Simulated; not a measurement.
## From PBE to G0W0: GaN (honeycomb multilayer)

Wanted: the gap of GaN (honeycomb multilayer) with a many-body correction, and the time that it takes.

Method: PBE, then G0W0 on it, plane waves, PAW.

## 1. The structure

The cell holds 4 atoms: 2 Ga and 2 N. Its edges and angles: a = 3.267 Å, b = 3.267 Å, c = 28.100 Å, α = 90.0°, β = 90.0°, γ = 120.0°. Regions: layer 1 (GaN-hc), 2 atoms (1 Ga and 1 N); layer 2 (GaN-hc), 2 atoms (1 Ga and 1 N). Vacuum lies along c.

The structure was relaxed with PBE-D3(BJ). The runs that relaxed it are not among those shown. The Coulomb interaction is cut off across the vacuum.

## 2. Bands along the symmetry lines

Levels along a band path and on the mesh show where this functional puts the band edges.

This step: DFT, PBE, plane waves, PAW; PAW set soft_1.

Contents of input.yaml:

```yaml
crystal:
  lattice:
    - [3.2666589808, 0.0, 0.0]
    - [-1.6333294904, 2.8290096629, 0.0]
    - [0.0, 0.0, 28.1]
  atoms:
    - { symbol: Ga, position: [0.3333333333, 0.6666666667, 0.4589576017] }
    - { symbol: "N", position: [0.6666666667, 0.3333333333, 0.456421385] }
    - { symbol: Ga, position: [0.6666666667, 0.3333333333, 0.5410423983] }
    - { symbol: "N", position: [0.3333333333, 0.6666666667, 0.543578615] }
  periodic: [true, true, false]
kpoints:
  mp_grid: { grid: [6, 6, 1] }
  band_path:
    path:
      - [0, 0, 0]
      - [0.5, 0, 0]
      - [0.3333333333333, 0.3333333333333, 0]
      - [0, 0, 0]
    npoints: 10
hamiltonian:
  xc: pbe
  pseudopotentials: { kind: paw, paw: { folder: soft_1 } }
scf:
  occupations: { method: fermi_dirac, width: 0.02 }
  n_extra_bands: 5
output:
  eigenvalues: true
  write_density: true
  write_potential: true
  elf: true
  volumetric_format: npy
```

Command:

```bash
$ dft run input.yaml --threads 4 --pin off --max-ram 17510MiB --backend cpu --events-out ev --progress --plain --runs-dir out
```

Numbers of over 12 decimals in the logs are rounded to 6 here.

Log:

```text
scf.n_extra_bands = 5 over 18 filled bands (N_el = 36.0): the run solves 23 bands
Engine: dft, aarch64-unknown-linux-gnu
Pseudopotentials: kind: paw
Pseudopotential: Ga, paw, valence charge 13, recommended cutoff 420 eV (normal), soft_1/Ga.paw
Pseudopotential: N, paw, valence charge 5, recommended cutoff 420 eV (normal), soft_1/N.paw
Functional definition: PBE
  parameter kappa = 0.804
  parameter beta = 0.066725
  exchange = pbe_x(kappa = kappa, mu = beta*pi^2/3)
  correlation = pbe_c(beta = beta)
Crystal: 4 atoms, lattice volume = 259.684 Å³
Basis set: ecut = 420 eV, 5169 PW (Γ)
Bands: 23, of which v1, the nominal top of the filled ones, is band 18 counted from 1 (17 counted from 0)
Symmetry: 12 space group operations
Space group: P-3m1 (ITA 164), of the structure as read, at distance tolerance 6.4e-5 Å
k-points: 7 of 36
Non-local potential: Ga, projectors of the file, l = 0: 2, l = 1: 2, l = 2: 3, l = 3: 1
Non-local potential: N, projectors of the file, l = 0: 2, l = 1: 2, l = 2: 1
PAW form: soft (Blöchl's): semilocal exchange-correlation on the pseudo side does not see the compensation charge
PAW one-centre angular grid: Ga, 590 points (default); XC on 64 Gauss nodes
PAW one-centre angular grid: N, 110 points (default); XC on 64 Gauss nodes
Initial density: superposition of atomic densities (neutral atoms: chi_scale 0, normalization atom)
Initial wavefunctions: pseudopotential atomic-orbital guess
Functional: x = pbe(κ = 0.804, μ = 0.219515), c = pbe(β = 0.066725)
SCF iter   1: F=—  HF=-8339.372227 eV  |F-HF|=—  |Δ(HF+E_count)|=         —  Δρ=7.25e-2  dr2=1.67e1  ethr=3.10e-3  ⟨swp⟩=10.1  Hψ=1036  notcnv=0
preconditioner: auto → none  [insulator: Δε(μ)=3.920 eV  Ē_g=15.917 eV  σ=0.020 eV  W_gap=1.00  n_scr=16 (ndim 8)  ℏωp=13.8 eV  f_vac=0.756  D(μ)=0.00/eV (n_scr^D=0)  ε∞_Penn≈1.8]
SCF iter   2: F=—  HF=-8336.012610 eV  |F-HF|=—  |Δ(HF+E_count)|=    3.36e0  Δρ=4.93e-2  dr2=5.14e0  ethr=3.10e-3  ⟨swp⟩=4.3  Hψ=473  notcnv=0  defer=7
SCF iter   3: F=—  HF=-8334.674030 eV  |F-HF|=—  |Δ(HF+E_count)|=    1.34e0  Δρ=1.19e-2  dr2=1.96e-1  ethr=3.10e-3  ⟨swp⟩=3.4  Hψ=426  notcnv=0  defer=7
SCF iter   4: F=—  HF=-8334.710954 eV  |F-HF|=—  |Δ(HF+E_count)|=   3.69e-2  Δρ=4.20e-3  dr2=1.51e-1  ethr=5.44e-4  ⟨swp⟩=5.3  Hψ=472  notcnv=0  defer=7
SCF iter   5: F=—  HF=-8334.661856 eV  |F-HF|=—  |Δ(HF+E_count)|=   4.91e-2  Δρ=1.25e-3  dr2=7.23e-3  ethr=4.19e-4  ⟨swp⟩=4.6  Hψ=404  notcnv=0  defer=7
SCF iter   6: F=—  HF=-8334.659767 eV  |F-HF|=—  |Δ(HF+E_count)|=   2.09e-3  Δρ=3.93e-4  dr2=4.12e-4  ethr=2.01e-5  ⟨swp⟩=3.7  Hψ=406  notcnv=0  defer=7
SCF iter   7: F=—  HF=-8334.659844 eV  |F-HF|=—  |Δ(HF+E_count)|=   7.62e-5  Δρ=3.42e-4  dr2=5.97e-4  ethr=1.14e-6  ⟨swp⟩=3.6  Hψ=409  notcnv=0  defer=7
SCF iter   8: F=—  HF=-8334.659622 eV  |F-HF|=—  |Δ(HF+E_count)|=   2.21e-4  Δρ=4.75e-5  dr2=5.73e-6  ethr=1.14e-6  ⟨swp⟩=2.9  Hψ=317  notcnv=0  defer=7
SCF iter   9: F=—  HF=-8334.659625 eV  |F-HF|=—  |Δ(HF+E_count)|=   3.00e-6  Δρ=8.28e-6  dr2=2.61e-7  ethr=1.59e-8  ⟨swp⟩=3.0  Hψ=348  notcnv=0  defer=7
SCF iter  10: F=-8334.659625 eV  HF=-8334.659625 eV  |F-HF|=2.03e-9  |Δ(HF+E_count)|=   1.18e-7  Δρ=7.52e-7  dr2=1.53e-9  ethr=2.78e-10  ⟨swp⟩=15.6  Hψ=865  notcnv=0
SCF 1 converged in 10 iterations: F = -8334.659625 eV  dr2 = 1.53e-9
  greatest PAW one-centre occupation: 0.995 electrons in one spin orbital (limit 2), on the Ga atom at site 2 (counted from 0), in its partial waves of l = 2
NSCF: frozen V_eff on 31 k-points
WARN: The output density's exchange-correlation potential varies sharply where the density is thin. Do not read a vacuum level from v_tot or v_xc, or from such a field of the output density. On a cell that repeats whose density bears no net charge and no dipole along the vacuum's axis use v_es (v_loc + v_h of the components); under efield.dipole_correction with no amplitude use v_es + v_field, which holds any externa [...]
SCF converged after 10 iterations
Free energy (F): -8334.659625 eV
Harris-Foulkes:  -8334.659625 eV  (|F-HF|=2.03e-9)
Internal energy: -8334.659625 eV  (E = F + TS)
E sigma→0 (E₀):  -8334.659625 eV
Fermi energy:    -4.322500 eV
--- Per-component energies (eV) ---
  E_band       = -547.223430
  E_kinetic    = 478.836558
  E_local      = -73914.500455  (includes V_loc(G=0)·N_el)
  E_nonlocal   = -110.378039
  E_hartree    = 37063.869965
  E_xc         = -243.336410
  E_vxc        = -259.951013  (∫ρ·V_xc dr)
  E_paw        = -4247.383656  (= ΣΔE_a)
  E_vpaw       = -868.970787  (= ΣTr[D̂ρ^β])
  E_aug_tail   = 0.001391  (compensation charges beyond the density's cutoff)
  E_ewald      = 32638.231022
  E_smearing   = -0.000000  (= −TS)
  E_closure    = 0.000000  (closes the sum)
  Σ components = -8334.659625   (vs F -8334.659625, Δ=0.00e0)
--- Band table (eV; the first three rows and the last of 7) ---
  k-point 0: bands = [... 14 lower, -6.2516, -6.2516, -5.6725, -5.6725, -3.2904, -1.6961 (-1.6960°), -0.5524 (-0.5553°), -0.2365, ... 1 higher]
  k-point 1: bands = [... 14 lower, -7.3363, -6.7954, -6.0793, -5.7244, -1.9285, -1.0085 (-1.0085°), 0.0929 (0.0891°), 0.3227, ... 1 higher]
  k-point 2: bands = [... 14 lower, -7.8029, -7.6975, -6.8247, -5.4283, -0.9581, -0.4908, 0.4890 (0.4891°), 1.4897, ... 1 higher]
  k-point 6: bands = [... 14 lower, -10.3622, -9.0111, -6.0216, -6.0216, 0.6992, 0.6992, 2.4330, 2.5477, ... 1 higher]
  ° read free of the cell's end (the report's vacuum.weakly_bound_levels)
```

Run time: 1.7 s. Hardware: 4 threads of Arm Neoverse V2, shared host; peak memory 0.52 GiB; 6.2 s of CPU time.

The column dr2 measures how far the density is from self-consistency, as an energy; F and HF (Harris–Foulkes) agree once it is small.

Numbers from this step:

```yaml
filled_bands: 18
gap: 2.041 eV
valence_top_at: k = (0.200, 0.200, 0.000)
conduction_bottom_at: Γ
least_direct_gap: 2.382 eV
cell_height: 28.10 Å
thickness_between_outer_atoms: 2.449 Å
ionisation_potential_top_face: 5.331 eV
electron_affinity_top_face: 3.290 eV
```

Over mesh and path the gap is 2.041 eV, from k = (0.200, 0.200, 0.000) to k = Γ. The least direct gap found is 2.382 eV, at k = Γ. On the 6×6×1 mesh alone the same run gives 2.104 eV, so that mesh misses an edge of PBE: 2.104 − 2.041 = +0.063 eV. The program's warnings for this run: xc potential rough in thin density.

The electronic bands at the labelled points (eV, zero at the top of the highest nominally filled band):

| point | band 15 | band 16 | band 17 | band 18 | band 19 | band 20 | band 21 | band 22 |
| --- | --- | --- | --- | --- | --- | --- | --- | --- |
| Γ | -0.92 | -0.92 | -0.34 | -0.34 | 2.04 | 3.64 | 4.78 | 5.09 |
| halfway | -2.77 | -1.94 | -1.13 | -0.20 | 4.19 | 4.52 | 5.75 | 6.30 |
| M | -2.76 | -1.84 | -1.63 | -0.28 | 4.04 | 5.33 | 6.26 | 6.30 |
| halfway | -3.89 | -2.81 | -1.32 | -0.28 | 4.98 | 6.19 | 6.61 | 7.11 |
| K | -5.03 | -3.68 | -0.69 | -0.69 | 6.03 | 6.03 | 7.76 | 7.88 |
| halfway | -2.84 | -2.41 | -1.74 | -0.06 | 4.79 | 4.80 | 6.47 | 6.64 |
| Γ | -0.92 | -0.92 | -0.34 | -0.34 | 2.04 | 3.64 | 4.78 | 5.09 |

Electrostatic potential energy in the ca plane at fractional y = 0.333, with atoms of N and Ga within 0.2 Å of it. With pseudopotentials it is smooth inside the atoms' cores, unlike the true potential.

Values in eV, 5 rows by 16 columns, each cell a mean:
```
  0   0   0   0   0   0   0  -5 -10  -7  -8  -7  -1   0   0   0
  0   0   0   0   0   0   1 -10 -15  -8   1  -8  -1   0   0   0
  0   0   0   0   0   0   0  -6 -11  -7  -7  -8  -1   0   0   0
  0   0   0   0   0   0  -1  -5 -10  -3  -6  -2   0   0   0   0
  0   0   0   0   0   0  -1  -5 -10  -3  -5  -2   0   0   0   0
```
Columns run along c (16.0 Å, from fractional 0.17 to 0.74 of the cell; values clipped at the 3rd and 97th percentile), rows up along a (3.3 Å). Atoms in or near the plane, at fractional coordinates: N at (0.46, 0.67), Ga at (0.54, 0.67).

ELF in the ca plane at fractional y = 0.333, with atoms of N and Ga within 0.2 Å of it. It is the smooth field of the valence electrons, not physical close to the nuclei.

Ten even steps from '0' (0.00) to '9' (0.81), each cell a mean:
```
00000000000000000135788862122222210000000000
00000000000000001257996994210012210000000000
00000000000000001358972795210012210000000000
00000000000000001247997984210022210000000000
00000000000000000135788752123333210000000000
00000000000000000012333321245664310000000000
00000000000000000001222211256765310000000000
00000000000000000012333321245554210000000000
```
Columns run along c (16.0 Å, from fractional 0.17 to 0.74 of the cell), rows up along a (3.3 Å). Atoms in or near the plane, at fractional coordinates: N at (0.46, 0.67), Ga at (0.54, 0.67).

## 3. G0W0 on the 6×6×1 mesh

G0W0 replaces the xc potential by a self-energy built once from the orbitals of the start. Levels are corrected in the window of bands that the input names, at points of the mesh.

This step: G0W0 on PBE, plane waves, PAW; PAW set soft_1.

input.yaml, the sections that differ from step 2:

```yaml
kpoints:
  mp_grid: { grid: [6, 6, 1] }
scf:
  occupations: { method: fixed }
  convergence: { dr2_threshold: 1.0e-10 }
gw:
  n_empty_bands: 309
  ecut_chi: 65.0
  qp_bands: [v2, c2]
  qp_kpoints: band_edges
  screening: { model: contour_deformation }
# crystal, hamiltonian: as in step 2
# output: removed
```

Log:

```text
[...]
Crystal: 4 atoms, lattice volume = 259.684 Å³
Basis set: ecut = 420 eV, 5169 PW (Γ)
Bands: 22, of which v1, the nominal top of the filled ones, is band 18 counted from 1 (17 counted from 0)
Symmetry: 12 space group operations
[...]
k-points: 7 of 36
[...]
SCF iter   1: F=—  HF=-8339.372371 eV  |F-HF|=—  |Δ(HF+E_count)|=         —  Δρ=7.25e-2  dr2=1.67e1  ethr=3.10e-3  ⟨swp⟩=6.0  Hψ=762  notcnv=0  defer=12
[...]
SCF iter  13: F=-8334.659625 eV  HF=-8334.659625 eV  |F-HF|=1.82e-11  |Δ(HF+E_count)|=  1.35e-10  Δρ=7.73e-8  dr2=1.45e-11  ethr=1.00e-12  ⟨swp⟩=10.0  Hψ=784  notcnv=0
SCF 1 converged in 13 iterations: F = -8334.659625 eV  dr2 = 1.45e-11
[...]
NSCF: frozen V_eff on 7 k-points
G₀W₀ screening: q 1/7
[... further progress lines ...]
SCF converged after 13 iterations
Free energy (F): -8334.659625 eV
[...]
Internal energy: -8334.659625 eV  (E = F + TS)
E sigma→0 (E₀):  -8334.659625 eV
Fermi energy:    -5.394707 eV
[...]
--- Band table (eV; the first three rows and the last of 7) ---
  k-point 0: bands = [... 14 lower, -6.2516, -6.2516, -5.6725, -5.6725, -3.2904, -1.6961 (-1.6960°), -0.5524, -0.2365]
  k-point 1: bands = [... 14 lower, -7.3363, -6.7954, -6.0793, -5.7244, -1.9285, -1.0085 (-1.0085°), 0.0929, 0.3227]
  k-point 2: bands = [... 14 lower, -7.8029, -7.6975, -6.8247, -5.4283, -0.9581, -0.4908, 0.4890, 1.4897]
  k-point 6: bands = [... 14 lower, -10.3622, -9.0111, -6.0216, -6.0216, 0.6992, 0.6992, 2.4330, 2.5477]
  ° read free of the cell's end (the report's vacuum.weakly_bound_levels)
--- G₀W₀: contour deformation, 6 samples at zero and on the imaginary axis and 2 off it, 36 q-points, 309 empty bands' worth ---
  eigenvalues of the whole cell's RPA ε∞ on this k-mesh (on a slab, of 1 + 4πα/V) = 1.1559, 2.1137, 2.1137; static W/v taken at q = 0 is 0.637966
  bands read: the sum over 327 bands ends inside a degenerate multiplet in 2 slots, whose members it reads at an even weight; the widest, k=0: bands 327 to 328 (counted from 1) at 1/2 each
  gw.qp_kpoints: band_edges: 7 of 7 stored k-points solved, in 1 pass; an edge of the gap read off the rows below is read off those points alone
    ik  band        ε_KS         Σx   Σc(E_QP)       V_xc       Z   E_QP_lin       E_QP  E_QP is
     0    17     -5.6725   -24.1481     3.0522   -20.4514  0.7601    -6.3261    -6.3169  root
     0    18     -5.6725   -24.1481     3.0522   -20.4514  0.7601    -6.3261    -6.3169  root
     0    19     -3.2904    -9.8368    -2.9756   -13.7728  0.8033    -2.3102    -2.3300  root
     0    20     -1.6961   -11.1662    -3.2251   -15.7316  0.7825    -0.3040    -0.3557  root
     1    17     -6.0793   -23.5364     3.1267   -19.7428  0.7575    -6.7566    -6.7463  root
     1    18     -5.7244   -20.5003     3.0800   -16.7167  0.7500    -6.4407    -6.4279  root
     1    19     -1.9285    -9.6816    -2.9292   -13.6319  0.7968    -0.8824    -0.9074  root
     1    20     -1.0085    -8.2771    -2.9338   -12.3023  0.7948     0.1161     0.0830  root
     2    17     -6.8247   -22.5097     3.2837   -18.5304  0.7516    -7.5325    -7.5202  root
     2    18     -5.4283   -21.2436     3.1911   -17.4011  0.7470    -6.0902    -6.0796  root
     2    19     -0.9581    -7.5725    -3.4158   -11.9189  0.7998    -0.0059    -0.0275  root
     2    20     -0.4908    -8.8947    -3.5397   -13.5409  0.7902     0.6500     0.6156  root
     3    17     -6.9608   -20.4628     3.4342   -16.2071  0.7346    -7.8031    -7.7823  root
     3    18     -5.6145   -21.4800     3.2720   -17.5110  0.7450    -6.3242    -6.3115  root
     3    19     -1.2940    -7.9348    -3.5714   -12.3781  0.8033    -0.4044    -0.4222  root
     3    20      0.0034    -9.6270    -3.8521   -14.6547  0.7870     1.2180     1.1790  root
     4    17     -7.0664   -22.2830     3.2864   -18.2458  0.7502    -7.8322    -7.8172  root
     4    18     -5.3947   -21.1273     3.1599   -17.3253  0.7481    -6.0469    -6.0368  root
     4    19     -0.5401    -8.3012    -3.2052   -12.5616  0.7924     0.5464     0.5152  root
     4    20     -0.5339    -6.0098    -3.0439    -9.9114  0.8035     0.3417     0.3237  root
     5    17     -6.9551   -20.3947     3.4053   -16.1569  0.7357    -7.8070    -7.7876  root
     5    18     -5.4672   -21.6405     3.2566   -17.7360  0.7455    -6.1256    -6.1151  root
     5    19     -0.3425    -6.8210    -3.5579   -11.2525  0.7969     0.5499     0.5311  root
     5    20      0.6984    -7.7931    -3.7191   -12.6175  0.7735     1.8400     1.8037  root
     6    17     -6.0216   -21.1646     3.2893   -17.1519  0.7429    -6.7590    -6.7449  root
     6    18     -6.0216   -21.1646     3.2893   -17.1519  0.7429    -6.7590    -6.7449  root
     6    19      0.6992    -6.7948    -3.7958   -11.5710  0.7807     1.7071     1.6796  root
     6    20      0.6992    -6.7948    -3.7958   -11.5710  0.7807     1.7071     1.6796  root
```

The job ended after 41 s (4 threads; peak memory 1.6 GiB; 2.6 min of CPU time).

Numbers from this step:

| Item | Value |
| --- | --- |
| bands summed | 327 |
| plane waves in the screening matrix | 301 |
| q-points in the mesh | 36 |
| G0W0 gap over the corrected points | 3.707 eV |
| k of the valence top | 0.1667, 0.1667, 0 |
| k of the conduction bottom | 0, 0, 0 |
| starting gap on the mesh | 2.104 eV |
| Z at the valence top | 0.7481 |
| Z at the conduction bottom | 0.8033 |
| least direct G0W0 gap over the corrected points | 3.987 eV |

Over all 7 irreducible mesh points the G0W0 gap is 3.707 eV, from k = (0.167, 0.167, 0.000) to k = Γ. The PBE gap of this run on the mesh is 2.104 eV. The two states that bound the G0W0 gap lie that far apart at the start, so the correction of the gap is 3.707 − 2.104 = +1.603 eV.

Labels follow the order of the start: v1 is the top filled band, c1 the lowest empty one; levels that stay degenerate share a row, the window can cut a multiplet, doubted levels are not marked in this list, bands outside the window were not corrected, and the list may be a part of the corrected levels. Levels before and after the correction, in eV, zero at the valence-band top of each column:

|  | conduction bottom | valence top |
| --- | --- | --- |
| Kohn-Sham | 2.10 | 0.00 |
| G0W0 | 3.71 | 0.00 |

|  | level | occupation | energy (eV) |
| --- | --- | --- | --- |
| Kohn-Sham | Γ v2-v1 | 2 | -0.278 |
| Kohn-Sham | Γ c1 | 0 | 2.104 |
| Kohn-Sham | Γ c2 | 0 | 3.699 |
| Kohn-Sham | (0.167 0.167 0) v2 | 2 | -1.672 |
| Kohn-Sham | (0.167 0.167 0) v1 | 2 | 0.000 |
| Kohn-Sham | (0.167 0.167 0) c1 | 0 | 4.855 |
| Kohn-Sham | (0.167 0.167 0) c2 | 0 | 4.861 |
| G0W0 | Γ v2-v1 | 2 | -0.280 |
| G0W0 | Γ c1 | 0 | 3.707 |
| G0W0 | Γ c2 | 0 | 5.681 |
| G0W0 | (0.167 0.167 0) v2 | 2 | -1.780 |
| G0W0 | (0.167 0.167 0) v1 | 2 | 0.000 |
| G0W0 | (0.167 0.167 0) c1 | 0 | 6.552 |
| G0W0 | (0.167 0.167 0) c2 | 0 | 6.361 |

The parts of the quasiparticle energy for the two states that bound the G0W0 gap, in eV on the run's own scale (QP = start + Σx + Σc − Vxc, with Σc at the quasiparticle energy):

| edge | k | band | start | Σx | Σc | Vxc | Z | QP |
| --- | --- | --- | --- | --- | --- | --- | --- | --- |
| valence top | (0.167, 0.167, 0.000) | 18 | −5.395 | −21.127 | 3.160 | −17.325 | 0.748 | −6.037 |
| conduction bottom | Γ | 19 | −3.290 | −9.837 | −2.976 | −13.773 | 0.803 | −2.330 |

(Part 1 of 2 ends here.)

[Paths, hosts, dates, memory and timing lines, banners, echoed tables and standing remarks are left out of the program output.]

[Logs are printed without paths, hosts, clocks, repeated set-up lines and the standing remarks that a program may print on its own settings, such as how far it seeks lower states.]

[Runs of the session that timed out or met a known fault of the program may be left out.]

[Cells called generated may have been cut or substituted from an entry of the Crystallography Open Database or the Materials Project.]

[Hosts, paths, dates, database ids (printed as entryN), source tags and the programs' standing remarks are cut or masked in the printed files.]
